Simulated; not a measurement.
# 1T-BiSeBr bilayer (like faces together) in a perpendicular field

Aim: how the 1T-BiSeBr bilayer (like faces together) screens a field along its normal, and what the field does to its bands. A positive field points along +c.

Program: an electronic-structure code. Level of theory: plane-wave DFT, LDA, built-in PAW, in the first sound run; inputs show where later runs differ. Results are calculated unless marked as measured.

Most raw output is cut from this account.

## (1) Set-up

The cell holds 6 atoms: 2 Br, 2 Bi and 2 Se. Cell: a = 4.220 Å, b = 4.220 Å, c = 49.210 Å, α = 90.0°, β = 90.0°, γ = 120.0°. Regions: layer 1: 1T-BiSeBr, 3 atoms (1 Br, 1 Bi and 1 Se); layer 2: 1T-BiSeBr, 3 atoms (1 Br, 1 Bi and 1 Se). Vacuum lies along c.

## (2) Relaxing the slab

The starting cell is a guess, so the in-plane lattice and the atoms are relaxed first, with the slab cut off from its images along the normal.

File input.yaml:

```yaml
crystal:
  lattice:
    - [4.22, 0.0, 0.0]
    - [-2.11, 3.654627204, 0.0]
    - [0.0, 0.0, 49.2102558455]
  atoms:
    - { symbol: Br, position: [0.6666666667, 0.3333333333, 0.4074353944] }
    - { symbol: Bi, position: [0.0, 0.0, 0.4392644707] }
    - { symbol: Se, position: [0.3333333333, 0.6666666667, 0.4685025007] }
    - { symbol: Br, position: [0.0, 0.0, 0.5925646056] }
    - { symbol: Bi, position: [0.3333333333, 0.6666666667, 0.5607355293] }
    - { symbol: Se, position: [0.6666666667, 0.3333333333, 0.5314974993] }
  periodic: [true, true, false]
kpoints:
  mp_grid: { grid: [12, 12, 1] }
hamiltonian:
  xc: lda
scf:
  occupations: { method: fermi_dirac, width: 0.05 }
  convergence: { dr2_threshold: 1.0e-09 }
relax:
  f_tol: 0.004
  max_steps: 90
  cell: {}
output:
  write_potential: true
  write_density: true
  volumetric_format: npy
```

Run with:

```bash
dft run input.yaml --threads 4 --pin off --max-ram 12288MiB --backend cpu --events-out ev --progress --plain --runs-dir out
```

It took 2.7 min on 4 threads of Arm Neoverse V2, shared host; peak memory 1.3 GiB.

Relaxation path:

```
step  energy less that of the first step (eV)  largest force component (eV/Å)  volume (Å³)
   1                                   0.0000                          1.0835       758.95
   2                                  -0.3089                          0.2009       750.98
   3                                  -0.3758                          0.1256       724.84
   4                                  -0.3946                          0.0836       711.83
   5                                  -0.3960                          0.0442       707.27
   6                                  -0.3962                          0.0101       707.09
   7                                  -0.3962                          0.0003       707.34
  8*                                  -0.3940                          0.0005       707.34
```

Relaxation steps marked * repeat the geometry before them on a plane-wave basis chosen anew for their cell, so energy and pressure can jump there.

Forces are held to the 6 operations that the run works with; a distortion that breaks them can't arise in this run.

```
cell as run  before  after  change
      a (Å)   4.220  4.074  -3.5 %
      b (Å)   4.220  4.074  -3.5 %
```

The atoms that moved most (Å, along periodic axes as changes of fractional coordinates times the final cell, across vacuum about the mean position):

```csv
atom,dx,dy,dz,length
Se3,0.000,0.000,0.230,0.230
Se6,0.000,0.000,-0.228,0.228
Br1,0.000,0.000,-0.205,0.205
Br4,0.000,0.000,0.203,0.203
Bi2,0.000,0.000,0.109,0.109
Bi5,0.000,0.000,-0.109,0.109
```

Final coordinates:

```xyz
6
Lattice="4.0740 0.0000 0.0000 -2.0370 3.5282 0.0000 0.0000 0.0000 49.2103" Properties=species:S:1:pos:R:3
Br    2.0370    1.1761   19.8448
Bi    0.0000    0.0000   21.7258
Se    0.0000    2.3521   23.2853
Br    0.0000    0.0000   29.3629
Bi    0.0000    2.3521   27.4848
Se    2.0370    1.1761   25.9271
```

The lattice constant a goes from 4.220 to 4.074 Å.

## (3) Atoms held, field 0, start network

A sawtooth potential applies the field, turning back in the middle of the vacuum. With the dipole correction the typed value is the field outside the slab. The induced dipole is small, so the SCF threshold is tight.

The cell differs from the one that the last finished run ended in (c 49.210 → 27.518 Å).

File input.yaml:

```yaml
crystal:
  lattice:
    - [4.0740014015, 0.0, 0.0]
    - [-2.0370007007, 3.5281887087, 0.0]
    - [0.0, 0.0, 27.518133029]
  atoms:
    - { symbol: Br, position: [0.6666666667, 0.3333333333, 0.3270570714] }
    - { symbol: Bi, position: [0.0, 0.0, 0.3954116659] }
    - { symbol: Se, position: [0.3333333333, 0.6666666667, 0.4520827246] }
    - { symbol: Br, position: [0.0, 0.0, 0.6729429286] }
    - { symbol: Bi, position: [0.3333333333, 0.6666666667, 0.6046930903] }
    - { symbol: Se, position: [0.6666666667, 0.3333333333, 0.5480849093] }
kpoints:
  mp_grid: { grid: [12, 12, 1] }
  band_path:
    path: [[0, 0, 0], [0.5, 0, 0], [0.33333333, 0.33333333, 0], [0, 0, 0]]
    npoints: 16
hamiltonian:
  xc: lda
scf:
  occupations: { method: fermi_dirac, width: 0.02585 }
  convergence: { dr2_threshold: 1.0e-10 }
efield:
  axis: 3
  dipole_correction: true
  ramp_position: 0.97
  ramp_width: 0.06
  amplitude: 0
output:
  dos: { projected: true, e_range: [-6, 5] }
  bader: true
  write_potential: true
  write_density: true
  volumetric_format: npy
  elf: true
```

Wall time 29 s (4 threads); peak memory 1.1 GiB; 1.9 min of CPU time.

This step gave:

| Property | Result |
| --- | --- |
| dipole along the normal | 0.001682 e·Å |
| gap along the path | 0.9409 eV |
| smallest direct gap along the path | 0.9409 eV |
| step between the vacuum levels | -0.02118 eV |
| ionisation energy, upper face | 6.037 eV |
| electron affinity, upper face | 5.096 eV |
| ionisation energy, lower face | 6.058 eV |
| gap, the smaller of path and mesh | 0.9409 eV |

Running mean over a fixed 2.7 Å (it still follows the layers) of the planar mean; the ramp of the sawtooth is left out. Electron's electrostatic potential energy less the Fermi level against z:

```csv
z (Å),electron's electrostatic potential energy less the Fermi level (eV)
4,5.59
5,5.59
6,5.56
7,4.99
8,1.03
9,-2.10
10,-6.99
11,-6.59
12,-5.07
13,-0.0278
14,0.619
15,-1.96
16,-6.58
17,-6.92
18,-5.06
19,-0.574
20,3.18
21,5.44
22,5.56
23,5.56
24,5.56
```

The density of states has structure finer than the step of the table below, so its rows give means over 0.2 eV, whole bins alone (the curve runs from -6 to 2.46 eV). Peaks (eV: height): -4.73: 10.8, -2.75: 17.7, -2.69: 15.0, -2.09: 18.0, -1.95: 12.5, -1.51: 26.5, 2.41: 23.0.

Table of density of states by energy, zero at the Fermi level of the run, which the smearing sets inside the gap; means over each step:

```
energy (eV)  density of states (states/eV a cell)
       -5.6                                     0
       -5.4                                  1.30
       -5.2                                  4.15
       -5.0                                  4.81
       -4.8                                  3.59
       -4.6                                  3.29
       -4.4                                  4.11
       -4.2                                  4.78
       -4.0                                  7.12
       -3.8                                  7.29
       -3.6                                  5.93
       -3.4                                  4.27
       -3.2                                  4.54
       -3.0                                  4.42
       -2.8                                  9.08
       -2.6                                  7.91
       -2.4                                  6.74
       -2.2                                  4.71
       -2.0                                  8.96
       -1.8                                  4.41
       -1.6                                  6.02
       -1.4                                  5.45
       -1.2                                  5.48
       -1.0                                  2.42
       -0.8                                 0.663
       -0.6                                 0.459
       -0.4                                0.0227
       -0.2                                     0
        0.0                                     0
        0.2                                     0
        0.4                               0.00256
        0.6                                0.0997
        0.8                                 0.410
        1.0                                 0.719
        1.2                                  2.05
        1.4                                  3.16
        1.6                                  2.76
        1.8                                  6.02
        2.0                                  5.80
        2.2                                  4.58
```

Projected DOS per atom over height of the atomic layer and energy from the Fermi level. Layers: Br Bi Se Se Bi Br from below.

Ten even steps from '0' (0.00 states/eV) to '9' (2.59 states/eV), each cell a mean:
```
162371
162271
031130
010010
000000
000000
000000
000000
001000
214412
315513
517615
504405
904509
412214
522225
633336
322223
221222
232232
000000
000000
```
Columns: height of the atomic layer (Å) from 9 to 18.5 (not evenly spaced); rows upwards: energy from the Fermi level (eV) from -5.96 to 2.41.

Electronic bands along the path, in eV, zero at the Fermi level of the run, which the smearing sets inside the gap:

```
  point  band 35  band 36  band 37  band 38  band 39  band 40  band 41  band 42
      Γ    -1.93    -1.66    -1.66    -0.47     0.47     0.68     1.77     1.77
halfway    -1.96    -1.82    -1.47    -1.11     1.14     1.66     2.34     2.67
      M    -2.32    -1.99    -1.86    -1.59     1.29     1.65     2.49     2.95
halfway    -2.50    -2.11    -1.50    -1.41     1.94     2.14     2.35     2.78
      K    -2.56    -2.11    -1.48    -1.28     2.05     2.20     2.65     3.13
halfway    -2.29    -1.77    -1.33    -1.00     1.70     1.89     2.20     2.49
      Γ    -1.93    -1.66    -1.66    -0.47     0.47     0.68     1.77     1.77
```

ELF in the ca plane at fractional y = 0.000, with atoms of Bi and Br within 0.2 Å of it. It is the smooth field of the valence electrons, not physical close to the nuclei.

Values, 6 rows by 16 columns, each cell a mean:
```
0.00 0.00 0.00 0.00 0.00 0.00 0.03 0.13 0.38 0.29 0.25 0.05 0.03 0.07 0.06 0.44
0.00 0.00 0.00 0.00 0.00 0.05 0.32 0.36 0.29 0.35 0.39 0.23 0.15 0.39 0.22 0.23
0.00 0.00 0.00 0.00 0.01 0.16 0.63 0.72 0.23 0.24 0.63 0.43 0.31 0.67 0.38 0.29
0.00 0.00 0.00 0.00 0.01 0.13 0.58 0.67 0.22 0.25 0.59 0.39 0.28 0.63 0.35 0.26
0.00 0.00 0.00 0.00 0.00 0.03 0.20 0.24 0.35 0.38 0.31 0.16 0.10 0.27 0.16 0.27
0.00 0.00 0.00 0.00 0.00 0.00 0.02 0.14 0.36 0.26 0.26 0.04 0.02 0.04 0.04 0.48
```
Columns run along c (16.0 Å, from fractional 0.07 to 0.65 of the cell), rows up along a (4.1 Å). Atoms in or near the plane, at fractional coordinates: Bi at (0.40, 0.00).

Valence density in the ca plane at fractional y = 0.000, with atoms of Bi and Br within 0.2 Å of it. It is the smooth field of the valence electrons, not physical close to the nuclei.

Values in e/Å³, 6 rows by 16 columns, each cell a mean:
```
0.0 0.0 0.0 0.0 0.0 0.0 0.0 0.1 1.9 3.9 0.3 0.0 0.0 0.0 0.0 0.2
0.0 0.0 0.0 0.0 0.0 0.0 0.1 0.1 0.3 0.5 0.2 0.1 0.1 0.1 0.1 0.2
0.0 0.0 0.0 0.0 0.0 0.0 0.1 0.3 0.1 0.1 0.2 0.1 0.1 0.3 0.3 0.2
0.0 0.0 0.0 0.0 0.0 0.0 0.1 0.2 0.1 0.1 0.2 0.1 0.1 0.3 0.3 0.2
0.0 0.0 0.0 0.0 0.0 0.0 0.0 0.1 0.6 1.1 0.2 0.1 0.0 0.1 0.1 0.2
0.0 0.0 0.0 0.0 0.0 0.0 0.0 0.1 2.5 5.1 0.3 0.0 0.0 0.0 0.0 0.3
```
Columns run along c (16.0 Å, from fractional 0.07 to 0.65 of the cell), rows up along a (4.1 Å). Atoms in or near the plane, at fractional coordinates: Bi at (0.40, 0.00).

Electrostatic potential energy in the ca plane at fractional y = 0.000, with atoms of Bi and Br within 0.2 Å of it. With pseudopotentials it is smooth inside the atoms' cores, unlike the true potential.

Values in eV, 6 rows by 16 columns, each cell a mean:
```
  6   6   6   6   6   6   5   2 -26 -39  -5   4   5   4   3   1
  6   6   6   6   6   6   5   3  -5 -11   1   4   4   3   1   1
  6   6   6   6   6   6   4   1   2   2   0   3   3  -1  -4  -3
  6   6   6   6   6   6   4   2   2   1   1   3   4   0  -3  -2
  6   6   6   6   6   6   5   3 -10 -20   0   4   5   3   2   1
  6   6   6   6   6   6   5   2 -29 -40  -7   4   5   4   3   1
```
Columns run along c (16.0 Å, from fractional 0.07 to 0.65 of the cell; values clipped at the 3rd and 97th percentile), rows up along a (4.1 Å). Atoms in or near the plane, at fractional coordinates: Bi at (0.40, 0.00).

The gap is 0.94 eV, with the valence edge 6.04 eV and the conduction edge 5.10 eV under the upper vacuum level. Spin-orbit coupling, left out in this run, matters for the bands of elements this heavy.

## (4) Single point, field 0.1 V/Å

Edit input.yaml of step 3 so:

```diff
@@ -25,8 +25,6 @@
   dipole_correction: true
-  ramp_position: 0.97
-  ramp_width: 0.06
-  amplitude: 0
+  ramp_position: 0.96
+  ramp_width: 0.0799
+  amplitude: 0.1
 output:
-  dos: { projected: true, e_range: [-6, 5] }
-  bader: true
   write_potential: true
@@ -34,2 +32 @@
   volumetric_format: npy
-  elf: true
```

Run time: 23 s. Hardware: 4 threads; peak memory 0.96 GiB; 89 s of CPU time.

The dipole is 0.0857 e·Å, 0.0840 e·Å from its value without field, and the gap 0.927 eV.

## (5) Single point, field -0.1 V/Å

Edit input.yaml of step 4 so:

```diff
@@ -27,3 +27,3 @@
   ramp_width: 0.0799
-  amplitude: 0.1
+  amplitude: -0.1
 output:
```

Elapsed: 23 s, on 4 threads; peak memory 0.96 GiB.

The dipole is -0.0824 e·Å, -0.0840 e·Å from its value without field, and the gap 0.948 eV.

## (6) Atoms held, field 0.5 V/Å

Edit input.yaml of step 5 so:

```diff
@@ -25,5 +25,5 @@
   dipole_correction: true
-  ramp_position: 0.96
-  ramp_width: 0.0799
-  amplitude: -0.1
+  ramp_position: 0.9007
+  ramp_width: 0.1987
+  amplitude: 0.5
 output:
```

Run time: 23 s. Hardware: 4 threads; peak memory 0.96 GiB.

The dipole is 0.422 e·Å, 0.420 e·Å from its value without field, and the gap 0.837 eV.

## (7) Atoms held, field -0.3 V/Å

Edit input.yaml of step 6 so:

```diff
@@ -25,6 +25,8 @@
   dipole_correction: true
-  ramp_position: 0.9007
-  ramp_width: 0.1987
-  amplitude: 0.5
+  ramp_position: 0.9574
+  ramp_width: 0.0852
+  amplitude: -0.3
 output:
+  dos: { projected: true, e_range: [-6, 5] }
+  bader: true
   write_potential: true
@@ -32 +34,2 @@
   volumetric_format: npy
+  elf: true
```

The job ended after 31 s (4 threads; peak memory 1.1 GiB).

The dipole is -0.250 e·Å, -0.252 e·Å from its value without field, and the gap 0.943 eV.

## (8) Response, atoms held

This step: plane-wave DFT, LDA, built-in PAW; response to a field along the normal, atoms held.

The dipoles give the slope, and the difference of two potentials shows where the field is screened.

Numbers from this step:

| Property | Result |
| --- | --- |
| equivalent conductor thickness p/(ε₀AE) | 10.58 Å |
| distance between the outer atoms | 9.518 Å |

Table of dipole of the cell by applied field:

```csv
applied field (V/Å),dipole of the cell (e·Å)
-0.300,-0.250
-0.100,-0.0824
0.000,0.00168
0.100,0.0857
0.500,0.422
```

Local field over the applied field, running mean. From the potentials at -0.1 and 0.1 V/Å; running mean over 2.5 Å. The local field over applied field by z:

z (Å), local field over applied field and a bar:
```
        5      0.998 ##############################
        6      0.979 #############################
        7      0.847 #########################
        8      0.535 ###############
        9      0.221 ######
       10      0.080 #
       11      0.041 
       12      0.060 #
       13      0.160 ####
       14      0.190 #####
       15      0.107 ##
       16      0.042 
       17      0.053 
       18      0.125 ###
       19      0.360 ##########
       20      0.697 #####################
       21      0.935 ############################
       22      0.993 ##############################
       23      0.999 ##############################
```

The induced electron density oscillates, so the rows of the table below give means over windows of 3.15 Å about each position, cut where the curve ends. Its maxima inside the range that stand out by 2 % of the span (Å: e/Å³ per V/Å): 8.0: 0.00344, 11.0: 6.7e-4, 14.3: 0.00140, 17.5: 1.8e-4. Its minima: 10.0: -1.5e-4, 13.2: -0.00137, 16.5: -6.8e-4, 19.5: -0.00344.

Electrons, planar mean, per unit field. Induced electron density against z; means over each step:

| z (Å) | induced electron density (e/Å³ per V/Å) |
| --- | --- |
| 5.59 | 1.8e-4 |
| 8.74 | 0.00145 |
| 11.89 | -3.4e-4 |
| 15.04 | 3.8e-4 |
| 18.19 | -0.00111 |
| 21.34 | -5.5e-4 |

The smaller of the gaps on the path and on the k-mesh, counted as 0 under 0.03 eV. Gap against applied field:

| applied field (V/Å) | gap (eV) |
| --- | --- |
| -0.300 | 0.943 |
| -0.100 | 0.948 |
| 0.000 | 0.941 |
| 0.100 | 0.927 |
| 0.500 | 0.837 |

By hand: between -0.1 and 0.1 V/Å the dipole changes by 0.1681 e·Å, a slope of 0.8404 e·Å²/V. A perfect conductor of thickness t has p = ε₀AEt, so t = 180.95 × 0.8404 / 14.374 = 10.58 Å (e/ε₀ = 180.95 V·Å, A in Å²).

The induced dipole is that of a conductor 10.58 Å thick.

## (9) Relaxing in the field, field 0.1 V/Å

This step: plane-wave DFT, LDA, built-in PAW.

Now the atoms may follow the field. A weak field makes forces of meV/Å to tens of meV/Å, so the force tolerance is set well below the usual one.

input.yaml, the sections that differ from step 7:

```yaml
kpoints:
  mp_grid: { grid: [12, 12, 1] }
efield:
  axis: 3
  dipole_correction: true
  ramp_position: 0.96
  ramp_width: 0.0799
  amplitude: 0.1
relax:
  f_tol: 0.001
  max_steps: 60
output:
  write_potential: true
  write_density: true
  volumetric_format: npy
# crystal, hamiltonian, scf: as in step 7
```

Run time: 29 s. Hardware: 4 threads; peak memory 0.79 GiB; 1.9 min of CPU time.

Hardly anything moved in the relaxation; the energy changed by under 0.2 meV an atom.

This step gave:

```
dipole along the normal : 0.08773 e·Å
```

The relaxation took 4 steps and lowered the energy by 1.1e-4 eV; the largest force on the free atoms ends at 3.7e-5 eV/Å.

The dipole is 0.0877 e·Å, 0.0861 e·Å from its value without field, and the gap on the mesh 0.931 eV.

## (10) Field on, atoms free, field -0.1 V/Å

The opposite sign, again from the field-free geometry; the difference of the two cancels what relaxes without a field.

Edit input.yaml of step 9 so:

```diff
@@ -24,3 +24,3 @@
   ramp_width: 0.0799
-  amplitude: 0.1
+  amplitude: -0.1
 relax:
```

Run time: 29 s. Hardware: 4 threads; peak memory 0.8 GiB.

The steps of the relaxation:

```
step  energy less that of the first step (eV)  largest force component (eV/Å)
   1                                   0.0000                          0.0279
   2                                  -0.0001                          0.0212
   3                                  -0.0001                          0.0012
   4                                  -0.0001                          0.0001
```

The run keeps the 6 symmetry operations that it works with, so distortions that break them were not tested.

The relaxed structure:

```xyz
6
Lattice="4.0740 0.0000 0.0000 -2.0370 3.5282 0.0000 0.0000 0.0000 27.5181" Properties=species:S:1:pos:R:3
Br    2.0370    1.1761    8.9995
Bi    0.0000    0.0000   10.8766
Se    0.0000    2.3521   12.4374
Br    0.0000    0.0000   18.5236
Bi    0.0000    2.3521   16.6407
Se    2.0370    1.1761   15.0841
```

Numbers from this step:

| Item | Value |
| --- | --- |
| dipole along the normal | -0.08436 e·Å |

The relaxation took 4 steps and lowered the energy by 1.1e-4 eV; the largest force on the free atoms ends at 9.3e-5 eV/Å.

The dipole is -0.0844 e·Å, -0.0860 e·Å from its value without field, and the gap on the mesh 0.948 eV.

(Continued in part 2 of 2.)

[Logs are printed without paths, hosts, clocks, repeated set-up lines and the standing remarks that a program may print on its own settings, such as how far it seeks lower states.]

[Hosts, paths, dates, database ids (printed as entryN), source tags and the programs' standing remarks are cut or masked in the printed files.]

[Maps of the electrostatic potential energy from the program leave out the sawtooth potential of an applied field or a dipole correction, so their vacuum need not be flat; planar profiles and work functions include it.]

[The density of states shown here was stored with 400 of the rows of the run's finer table, so its peaks can read low, often by over a quarter, or be missed, and its means over a window can be off by a tenth or more.]
